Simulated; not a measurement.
# Simulated STM of Ag(110)-(1x2)-C, longbridge site, part 2 of 2

Aim: Tersoff-Hamann images and vacuum spectra of Ag(110)-(1x2)-C, longbridge site.

Plane-wave DFT, PBE, built-in PAW (the session's first sound run).

So far, work function, upper face (eV): step 2 (relaxation) 4.87.

## Step 3: Band densities for the images (continued)

Band density in the ca plane at fractional y = 0.000, with atoms of Ag and C within 0.2 Å of it.

Ten steps, logarithmic in the rise over the least value, from '0' (0.00 Å⁻³) to '9' (0.32 Å⁻³), each cell a mean:
```
00123335531123465432123676432100000000000000
00112332221122343322223565432100000000000000
00012232222222222222223344321000000000000000
00011222222222222222222333211000000000000000
00001122222222222222222222210000000000000000
00001122222222222222222222110000000000000000
00001122222222222222222222211000000000000000
00011222222222222222223333321000000000000000
00012332222122333222223454431100000000000000
00122334421123455322223676432100000000000000
00123335532123466432113676432100000000000000
00123335532112455432113676422100000000000000
00112322221112233322112354222100000000000000
00012222221112222222223344432100000000000000
00011222222222222333345667643100000000000000
00001122222222223333457899853100000000000000
00001122222222223333457999863200000000000000
00011222222222222333346778753100000000000000
00011222222222222222334555542100000000000000
00012332221112222222222233322100000000000000
00122334421112345322112566322100000000000000
00123336532123466432113687432100000000000000
```
Columns run along c (16.0 Å, from fractional 0.25 to 0.92 of the cell), rows up along a (8.2 Å). Atoms in or near the plane, at fractional coordinates: Ag at (0.36, 0.00), Ag at (0.36, 0.50), Ag at (0.48, 0.00), Ag at (0.48, 0.50), Ag at (0.61, 0.99), Ag at (0.61, 0.51), C at (0.61, 0.25).

Band density in the ca plane at fractional y = 0.000, with atoms of Ag and C within 0.2 Å of it.

Ten steps, logarithmic in the rise over the least value, from '0' (0.00 Å⁻³) to '9' (0.51 Å⁻³), each cell a mean:
```
00123435532123566432124676442100000000000000
00123333322123344322223565432100000000000000
00012333222222232222223444332100000000000000
00011222222222222222223333321000000000000000
00011222222222222222223332211000000000000000
00011122222222222222223332211000000000000000
00011222222222222222223333221000000000000000
00012233222222222222223333321100000000000000
00112333222222333322223455432100000000000000
00123434432123455432124676532100000000000000
00123446642123566532124686432100000000000000
00123435532123466432114677432100000000000000
00122333322122333322112454332100000000000000
00012232222222222222223344432100000000000000
00011222222222222233345677643100000000000000
00001122222222222333457899853200000000000000
00001122222222223333457999863200000000000000
00011222222222222333346788753100000000000000
00012222222222222222234556542100000000000000
00112332222122222222222233332100000000000000
00123334432123455322113576332100000000000000
00123446642123566532124687432100000000000000
```
Columns run along c (16.0 Å, from fractional 0.25 to 0.92 of the cell), rows up along a (8.2 Å). Atoms in or near the plane, at fractional coordinates: Ag at (0.36, 0.00), Ag at (0.36, 0.50), Ag at (0.48, 0.00), Ag at (0.48, 0.50), Ag at (0.61, 0.99), Ag at (0.61, 0.51), C at (0.61, 0.25).

By hand: a state at energy E under a flat barrier decays with κ = 0.512 √(barrier in eV) Å⁻¹. For the window at +0.1 V the mean barrier is 4.88 − (+0.05) = 4.83 eV, so κ = 1.13 Å⁻¹ for states at the zone centre; the fit gives 1.20 Å⁻¹. It is larger, as for states with momentum along the surface, which decay faster.

Over the biases and setpoints the corrugation runs from 0.28 to 0.52 Å.

## Step 4: Another functional: hamiltonian.xc = "lda"

This step: plane-wave DFT, LDA, built-in PAW; Tersoff-Hamann images, but for the change named below.

The geometry is kept and the functional is LDA; other changes against the main runs: but for the change named below files.

input.yaml reads:

```yaml
crystal:
  lattice:
    - [8.18, 0.0, 0.0]
    - [0.0, 2.8920667351, 0.0]
    - [0.0, 0.0, 23.7314660411]
  atoms:
    - { symbol: Ag, position: [0.0, 0.0, 0.3581742479] }
    - { symbol: Ag, position: [0.5, 0.0, 0.3581742479] }
    - { symbol: Ag, position: [0.25, 0.5, 0.4191074142] }
    - { symbol: Ag, position: [0.75, 0.5, 0.4191074142] }
    - { symbol: Ag, position: [-0.00484064, 0.0, 0.4828186577] }
    - { symbol: Ag, position: [0.50484064, 0.0, 0.4828186577] }
    - { symbol: Ag, position: [0.25, 0.5, 0.5436584037] }
    - { symbol: Ag, position: [0.75, 0.5, 0.5505360707] }
    - { symbol: Ag, position: [-0.0090830129, 0.0, 0.6147833125] }
    - { symbol: Ag, position: [0.5090830129, 0.0, 0.6147833125] }
    - { symbol: C, position: [0.25, 0.0, 0.6144085014] }
kpoints:
  mp_grid: { grid: [8, 20, 1] }
hamiltonian:
  xc: lda
scf:
  occupations: { method: fermi_dirac, width: 0.05 }
  convergence: { dr2_threshold: 1.0e-09 }
  n_extra_bands: 23
efield:
  axis: 3
  dipole_correction: true
  ramp_position: 0.97
  ramp_width: 0.06
output:
  band_densities: [{ e_range: [-0.5, 0] }, { e_range: [0, 0.5] }]
  write_potential: true
  write_density: true
  volumetric_format: npy
```

Launch:

```
$ dft run input.yaml --threads 4 --pin off --max-ram 6144MiB --backend cpu --events-out ev --progress --plain --runs-dir out
```

The job ended after 96 s (4 threads of Intel Xeon Platinum 8375C at 2.90GHz (Ice Lake), shared host; peak memory 4 GiB; 6.3 min of CPU time).

This step gave:

* energy at zero smearing: -74815.6530 eV
* work function, upper face: 5.290 eV
* work function, lower face: 4.720 eV
* dipole along the normal: -0.07444 e·Å
* decay constant at -0.5 V: 1.270 Å⁻¹
* decay constant at +0.5 V: 1.275 Å⁻¹
* step between the vacuum levels: 0.5694 eV

Tip height over the top atom over a1 and a2. Constant current at the density 3.005e-05 e/Å^3, sample bias -0.5 V.

Ten even steps from '0' (3.28 Å) to '9' (3.60 Å):
```
899999999999999887643211234678
899999999999999887543211234578
889999999999998876543111134567
888899999999888876542111124567
788888888888888776532100123567
788888888888888766432100123466
777777777777777765432000023456
777777777777777765431000013456
677777777777777665431000013456
677777777777777665431000013456
677777777777777665431000013456
777777777777777765431000013456
777777777777777765432000023456
788888888888888766432100123466
788888888888888776532100123567
888899999999888876542111124567
889999999999998876543111134567
899999999999999887543211234578
899999999999999887643211234678
899999999999999887643211234678
```
Columns: a1 from 0 to 0.967; rows upwards: a2 from 0 to 0.95.

Tip height over the top atom over a1 and a2. Constant current at the density 2.220e-05 e/Å^3, sample bias +0.5 V.

Ten even steps from '_' (3.21 Å) to '@' (3.66 Å):
```
@@@@@@@@%%##**++++**##%%@@@@@@@@@@%%##++==::....::==++##%%@@
@@@@@@%%####**++++**####%%@@@@@@@@%%##++==::....::==++##%%@@
@@@@@@%%##**++++++++**##%%@@@@@@@@%%##++--::....::--++##%%@@
@@@@%%%%##**++====++**##%%%%@@@@%%%%**++--::....::--++**%%%%
@@@@%%##**++========++**##%%@@@@%%##**++--..____..--++**##%%
%%%%%%##**++==----==++**##%%%%%%%%##**==--..____..--==**##%%
%%%%####++==--::::--==++####%%%%%%##**==--..____..--==**##%%
%%%%##**++==--::::--==++**##%%%%####**==::..____..::==**####
%%####**++--::....::--++**####%%####++==::..____..::==++####
%%####**++--::....::--++**####%%##**++==::..____..::==++**##
%%####**++--::....::--++**####%%####++==::..____..::==++####
%%%%##**++==--::::--==++**##%%%%####**==::..____..::==**####
%%%%####++==--::::--==++####%%%%%%##**==--..____..--==**##%%
%%%%%%##**++==----==++**##%%%%%%%%##**==--..____..--==**##%%
@@@@%%##**++========++**##%%@@@@%%##**++--..____..--++**##%%
@@@@%%%%##**++====++**##%%%%@@@@%%%%**++--::....::--++**%%%%
@@@@@@%%##**++++++++**##%%@@@@@@@@%%##++--::....::--++##%%@@
@@@@@@%%####**++++**####%%@@@@@@@@%%##++==::....::==++##%%@@
@@@@@@@@%%##**++++**##%%@@@@@@@@@@%%##++==::....::==++##%%@@
@@@@@@@@%%##**++++**##%%@@@@@@@@@@%%##**==::....::==**##%%@@
```
Columns: a1 from 0 to 0.967; rows upwards: a2 from 0 to 0.95.

The work function comes to 5.29 eV, +0.41 eV from the first level.

## Step 5: Another functional: hamiltonian.xc = "rpbe"

This step: plane-wave DFT, RPBE, built-in PAW; Tersoff-Hamann images, but for the change named below.

The geometry is kept and the functional is RPBE; other changes against the main runs: but for the change named below files.

input.yaml, as its differences from that of step 4:

```diff
@@ -20,3 +20,3 @@
 hamiltonian:
-  xc: lda
+  xc: rpbe
 scf:
```

It took 93 s on 4 threads; peak memory 4 GiB.

This step gave:

```
energy at zero smearing        : -76231.2401 eV
work function, upper face      : 4.694 eV
work function, lower face      : 4.115 eV
dipole along the normal        : -0.07567 e·Å
decay constant at -0.5 V       : 1.185 Å⁻¹
decay constant at +0.5 V       : 1.185 Å⁻¹
step between the vacuum levels : 0.5788 eV
```

Tip height over the top atom over a1 and a2. Constant current at the density 4.030e-05 e/Å^3, sample bias -0.5 V.

Ten even steps from '0' (3.29 Å) to '9' (3.60 Å):
```
999999999999999987643211234678
899999999999999887643211234678
899999999999999887643211234678
889999999999998876543111134567
888888888888888876542100124567
788888888888888776532100123567
777777777777777766432100123466
777777777777777765432000023456
777777766777777765431000013456
777777666677777765431000013456
777777766777777765431000013456
777777777777777765432000023456
777777777777777766432100123466
788888888888888776532100123567
888888888888888876542100124567
889999999999998876543111134567
899999999999999887643211234678
899999999999999887643211234678
999999999999999987643211234678
999999999999999987653211235678
```
Columns: a1 from 0 to 0.967; rows upwards: a2 from 0 to 0.95.

Tip height over the top atom over a1 and a2. Constant current at the density 3.053e-05 e/Å^3, sample bias +0.5 V.

Ten even steps from '_' (3.21 Å) to '@' (3.66 Å):
```
@@@@@@%%####**++++**####%%@@@@@@@@%%##**==::....::==**##%%@@
@@@@@@%%##**++++++++**##%%@@@@@@@@%%##++==::....::==++##%%@@
@@@@@@%%##**++++++++**##%%@@@@@@@@%%##++==::....::==++##%%@@
@@@@%%%%##**++====++**##%%%%@@@@@@%%##++--::....::--++##%%@@
@@@@%%##**++==----==++**##%%@@@@%%%%**++--..____..--++**%%%%
%%%%%%##**++--------++**##%%%%%%%%##**++--..____..--++**##%%
%%%%##**++==--::::--==++**##%%%%%%##**==--..____..--==**##%%
%%%%##**++==::::::::==++**##%%%%####**==::..____..::==**####
%%####**++--::....::--++**####%%####++==::..____..::==++####
%%####**++--::....::--++**####%%####++==::..____..::==++####
%%####**++--::....::--++**####%%####++==::..____..::==++####
%%%%##**++==::::::::==++**##%%%%####**==::..____..::==**####
%%%%##**++==--::::--==++**##%%%%%%##**==--..____..--==**##%%
%%%%%%##**++--------++**##%%%%%%%%##**++--..____..--++**##%%
@@@@%%##**++==----==++**##%%@@@@%%%%**++--..____..--++**%%%%
@@@@%%%%##**++====++**##%%%%@@@@@@%%##++--::....::--++##%%@@
@@@@@@%%##**++++++++**##%%@@@@@@@@%%##++==::....::==++##%%@@
@@@@@@%%##**++++++++**##%%@@@@@@@@%%##++==::....::==++##%%@@
@@@@@@%%####**++++**####%%@@@@@@@@%%##**==::....::==**##%%@@
@@@@@@%%%%##**++++**##%%%%@@@@@@@@%%##**==::....::==**##%%@@
```
Columns: a1 from 0 to 0.967; rows upwards: a2 from 0 to 0.95.

The work function comes to 4.69 eV, -0.19 eV from the first level.

## Step 6: A changed input

This step: plane-wave DFT, PBE, built-in PAW; Tersoff-Hamann images.

A run with a changed input: it repeats the earlier run that gave the images with kpoints.mp_grid.grid from [8, 20, 1] to [2, 5, 1]; its output block differs too.

input.yaml, as its differences from that of step 5:

```diff
@@ -18,5 +18,5 @@
 kpoints:
-  mp_grid: { grid: [8, 20, 1] }
+  mp_grid: { grid: [2, 5, 1] }
 hamiltonian:
-  xc: rpbe
+  xc: pbe
 scf:
```

Wall time 11 s (4 threads); peak memory 1.6 GiB; 41 s of CPU time.

| quantity | this run | earlier run | difference |
| --- | --- | --- | --- |
| work function, upper face (eV) | 4.872 | 4.880 | -0.0082 |
| work function, lower face (eV) | 4.294 | 4.310 | -0.016 |
| dipole along the normal (e·Å) | -0.07555 | -0.07458 | -9.6e-4 |
| decay constant at -0.5 V (Å⁻¹) | 1.210 | 1.215 | -0.0048 |
| corrugation at -0.5 V, setpoint from 3.5 Å (Å) | 0.3487 | 0.3192 | 0.030 |
| decay constant at +0.5 V (Å⁻¹) | 1.241 | 1.216 | 0.025 |
| corrugation at +0.5 V, setpoint from 3.5 Å (Å) | 0.4156 | 0.4582 | -0.043 |

What moves beyond 0.01 in its unit (for the dipole 0.5 % and 5e-5 e·Å, for corrugations under 0.1 Å a tenth of their size): corrugation at +0.5 V, setpoint from 3.5 Å (-0.0426 Å), corrugation at -0.5 V, setpoint from 3.5 Å (+0.0296 Å), dipole along the normal (-0.000963 e·Å), decay constant at +0.5 V (+0.0249 Å⁻¹) and work function, lower face (-0.0156 eV).

The change shows in the results, which are not taken further.

## Step 7: Varying the input

Another changed input: it repeats the earlier run that gave the images with kpoints.mp_grid.grid from [8, 20, 1] to [6, 16, 1]; its output block differs too.

input.yaml, as its differences from that of step 6:

```diff
@@ -18,3 +18,3 @@
 kpoints:
-  mp_grid: { grid: [2, 5, 1] }
+  mp_grid: { grid: [6, 16, 1] }
 hamiltonian:
```

It took 59 s on 4 threads; peak memory 3.3 GiB.

| quantity | this run | earlier run | difference |
| --- | --- | --- | --- |
| work function, upper face (eV) | 4.891 | 4.880 | 0.010 |
| work function, lower face (eV) | 4.321 | 4.310 | 0.011 |
| dipole along the normal (e·Å) | -0.07448 | -0.07458 | 1.0e-4 |
| decay constant at -0.5 V (Å⁻¹) | 1.208 | 1.215 | -0.0062 |
| corrugation at -0.5 V, setpoint from 3.5 Å (Å) | 0.3142 | 0.3192 | -0.0050 |
| decay constant at +0.5 V (Å⁻¹) | 1.220 | 1.216 | 0.0039 |
| corrugation at +0.5 V, setpoint from 3.5 Å (Å) | 0.4769 | 0.4582 | 0.019 |

What moves beyond 0.01 in its unit (for the dipole 0.5 % and 5e-5 e·Å, for corrugations under 0.1 Å a tenth of their size): corrugation at +0.5 V, setpoint from 3.5 Å (+0.0187 Å), work function, lower face (+0.0111 eV) and work function, upper face (+0.0103 eV).

The change shows in the results, which are not taken further.

## Step 8: Outcome

| Quantity | Value |
| --- | --- |
| work function | 4.88 eV |
| filled states, sample bias -0.1 V, setpoint the mean density at 3.5 Å | corrugation 0.38 Å, highest over Ag |
| filled states, sample bias -0.5 V, setpoint the mean density at 3.5 Å | corrugation 0.32 Å, highest over C |
| filled states, sample bias -1 V, setpoint the mean density at 3.5 Å | corrugation 0.28 Å, highest 0.8 Å off the nearest upper atom (Ag) |
| empty states, sample bias +0.1 V, setpoint the mean density at 3.5 Å | corrugation 0.52 Å, highest over Ag |
| empty states, sample bias +0.5 V, setpoint the mean density at 3.5 Å | corrugation 0.46 Å, highest over Ag |
| empty states, sample bias +1 V, setpoint the mean density at 3.5 Å | corrugation 0.35 Å, highest over Ag |

In words: The bright spots lie over Ag or, by bias and height, over C or, by bias and height, over a point to the side of Ag in the filled states and over Ag in the empty states, with corrugations from 0.28 to 0.52 Å. Between 3 and 5 Å the density falls as exp(−2κz) with κ from 1.17 to 1.29 Å⁻¹, so the current drops by a factor of 10 to 13 per ångström. Windows of 0.1 eV or less hold few states of the mesh, so their images are sensitive to sampling. The Tersoff-Hamann model takes an s-wave tip and leaves out forces between tip and sample. The in-plane cell was held at the value typed in, not relaxed. Spin-orbit coupling is left out, which matters for the bands of elements this heavy.

[Logs are printed without paths, hosts, clocks, repeated set-up lines and the standing remarks that a program may print on its own settings, such as how far it seeks lower states.]

[Hosts, paths, dates, database ids (printed as entryN), source tags and the programs' standing remarks are cut or masked in the printed files.]
